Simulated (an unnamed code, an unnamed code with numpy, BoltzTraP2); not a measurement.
# Strain and the band edges of RbAgBr2 (invented, alpha-NaFeO2 type), part 2 of 2

Wanted: volume and shear deformation potentials of RbAgBr2 (invented, alpha-NaFeO2 type), with elastic constants from the same runs. The cell was relaxed beforehand at this level; its volume lies 21.8 % under that of the starting entry.

unnamed code; DFT LDA, scalar-relativistic, plane waves, PAW.

So far. Step 5 (Strained cell: uniform, -0.5 %): The pressure is 0.55 GPa.

### Step 9. Strained cell: along z, -0.5 %

The opposite sign, so that central differences cancel the even orders.

The cell differs from the one that the last finished run ended in (a 7.484 → 7.418 Å, b 7.484 → 7.418 Å, c 7.484 → 7.418 Å, α 33.3 → 33.6°, β 33.3 → 33.6°, γ 33.3 → 33.6°).

Contents of input.yaml:

```yaml
crystal:
  lattice:
    - [2.1439487859, 1.2378094087, 6.9923094245]
    - [-2.1439487859, 1.2378094087, 6.9923094245]
    - [0.0, -2.4756188173, 6.9923094245]
  atoms:
    - { symbol: Rb, position: [1.0, 0.0, 0.0] }
    - { symbol: Ag, position: [0.5, 0.5, 0.5] }
    - { symbol: Br, position: [0.2322672203, 0.2322672203, 0.2322672203] }
    - { symbol: Br, position: [0.7677327797, 0.7677327797, 0.7677327797] }
kpoints:
  mp_grid: { grid: [6, 6, 6] }
hamiltonian:
  xc: lda
scf:
  occupations: { method: gaussian, width: 0.01 }
  n_extra_bands: 8
output:
  forces: true
  stress: true
  eigenvalues: true
  eigenstates: { kpoints: [[0.0, 0.0, 0.0], [0.5, 0.5, 0.5]] }
  write_potential: true
  volumetric_format: npy
relax:
  adjacent_minimum: "off"
  f_tol: 0.002
  max_steps: 30
```

Run with:

```bash
$ dft run input.yaml --threads 2 --pin off --max-ram 5120MiB --backend cpu --events-out ev --progress --plain --runs-dir out
```

Numbers of over 12 decimals in the logs are rounded to 6 here.

What it wrote:

```text
[...]
Crystal: 4 atoms, lattice volume = 111.337 Å³
Basis set: ecut = 420 eV, 2135 PW (Γ), FFT grids on a1−a2, a2, −a2+a3
Bands: 29, of which v1, the nominal top of the filled ones, is band 21 counted from 1 (20 counted from 0)
Symmetry: 12 space group operations
[...]
k-points: 32 of 216
[...]
--- Relaxed structure (2 steps of the walk, 2 accepted, 0 SCFs on fresh bases) ---
  F+E_penalty+E_count = -16020.44662383 eV   max|allowed force component| = 1.404e-3 eV/Å
  atoms:
    - { symbol: Rb, position: [1.0, 5.551115123125783e-17, -5.551115123125783e-17] }
    - { symbol: Ag, position: [0.5, 0.5, 0.500000] }
    - { symbol: Br, position: [0.232316, 0.232316, 0.232316] }
    - { symbol: Br, position: [0.767684, 0.767684, 0.767684] }
[key lines of the parts left out:]
SCF converged after 4 iterations
Free energy (F): -16020.446624 eV
Fermi energy:    6.561037 eV
P = ⅓ Tr σ = 0.1749 GPa (1.749 kbar)
```

It took 2.1 s on 2 threads of AMD EPYC 9R45, shared host; peak memory 0.47 GiB; 4 s of CPU time.

From the run's Fermi level; bands 1 to 21 are filled. Levels at the listed points:

| k1 | k2 | k3 | band 19 (eV) | band 20 (eV) | band 21 (eV) | band 22 (eV) | band 23 (eV) | band 24 (eV) |
| --- | --- | --- | --- | --- | --- | --- | --- | --- |
| 0 | 0 | 0 | -2.148 | -1.136 | -1.136 | 0.9724 | 3.455 | 4.377 |
| 0.5 | 0.5 | 0.5 | -2.605 | -0.9725 | -0.9725 | 2.296 | 3.042 | 3.589 |

### Step 10. Deformation potentials

Levels of different cells share no zero. Differences between bands need none; single edges are taken against a deep semicore band.

This step: DFT LDA, scalar-relativistic, plane waves, PAW (unnamed code with numpy post-processing).

Numbers from this step:

```
modulus for uniform scaling (Voigt)     : 35.1 GPa
conduction volume potential             : -3.775 eV, from the deepest semicore band
valence volume potential                : -2.21 eV, from the deepest semicore band
longitudinal constants                  : 43.6, 43.6, 45 GPa, along x, y and z of the run's Cartesian frame, ions relaxed
effective acoustic potentials           : 3.91, 2.53 eV, electrons and holes, as the scattering model takes them: the volume part, with a shear part where a uniaxial potential or b and d were obtained; below cubic symmetry the r.m.s. over the strain directions that were run, each counted once
bulk modulus                            : 35 GPa
volume deformation potential of the gap : -1.565 eV, dE_gap/dlnV
pressure coefficient of the gap         : 45.7 meV/GPa
```

Central differences at +-0.005; hydro per unit volume strain; mean over a degenerate set; potential at the nuclei: smooth potential under a Gaussian of 0.2 Å, mean over atoms; neither reference gives absolute potentials. Deformation, by row:

```
strain        band  point  kx (Å⁻¹)  ky (Å⁻¹)  kz (Å⁻¹)  dE/d(strain), from the electrostatic potential at the nuclei (eV)  the same from the deepest semicore band (eV)  lowest branch less the mean (eV)  highest branch less the mean (eV)
 hydro  conduction      Γ         0         0         0                                                                  -                                        -3.775                                 -                                  -
 hydro     valence      T         0         0    -0.447                                                                  -                                         -2.21                                 0                                  0
    xx  conduction      Γ         0         0         0                                                                  -                                        -3.466                                 -                                  -
    xx     valence      T         0         0    -0.447                                                                  -                                        -2.056                            -1.922                              1.922
    zz  conduction      Γ         0         0         0                                                                  -                                        -4.314                                 -                                  -
    zz     valence      T         0         0    -0.447                                                                  -                                        -2.216                                 0                                  0
```

One per cent more volume, by uniform scaling, moves the gap of 1.93 eV by -16 meV.

### Step 11. What came out

* modulus for uniform scaling (Voigt): 35.1 GPa
* conduction volume potential: -3.775 eV, from the deepest semicore band
* valence volume potential: -2.21 eV, from the deepest semicore band
* longitudinal constants: 43.6, 43.6, 45 GPa, along x, y and z of the run's Cartesian frame, ions relaxed
* effective acoustic potentials: 3.91, 2.53 eV, electrons and holes, as the scattering model takes them: the volume part, with a shear part where a uniaxial potential or b and d were obtained; below cubic symmetry the r.m.s. over the strain directions that were run, each counted once
* bulk modulus: 35 GPa
* volume deformation potential of the gap: -1.565 eV, dE_gap/dlnV
* pressure coefficient of the gap: 45.7 meV/GPa

**Reading.** The gap changes by -1.56 eV per unit of uniform volume strain, and by 46 meV per GPa of hydrostatic pressure. Uniform shrinking of the cell opens the gap. Differences between bands need no reference. Shifts of a single edge depend on the reference, and the one used here is not absolute. Spin–orbit coupling is left out, which can shift and split bands of the heavier elements. The structure was built on a prototype and is not known to exist; its stability against other structures was not tested.

[Launcher and loader lines and one remark on files are left out of these logs.]

[Logs are printed without paths, hosts, clocks, repeated set-up lines and the standing remarks that a program may print on its own settings, such as how far it seeks lower states.]

[Hosts, paths, dates, database ids (printed as entryN), source tags and the programs' standing remarks are cut or masked in the printed files.]
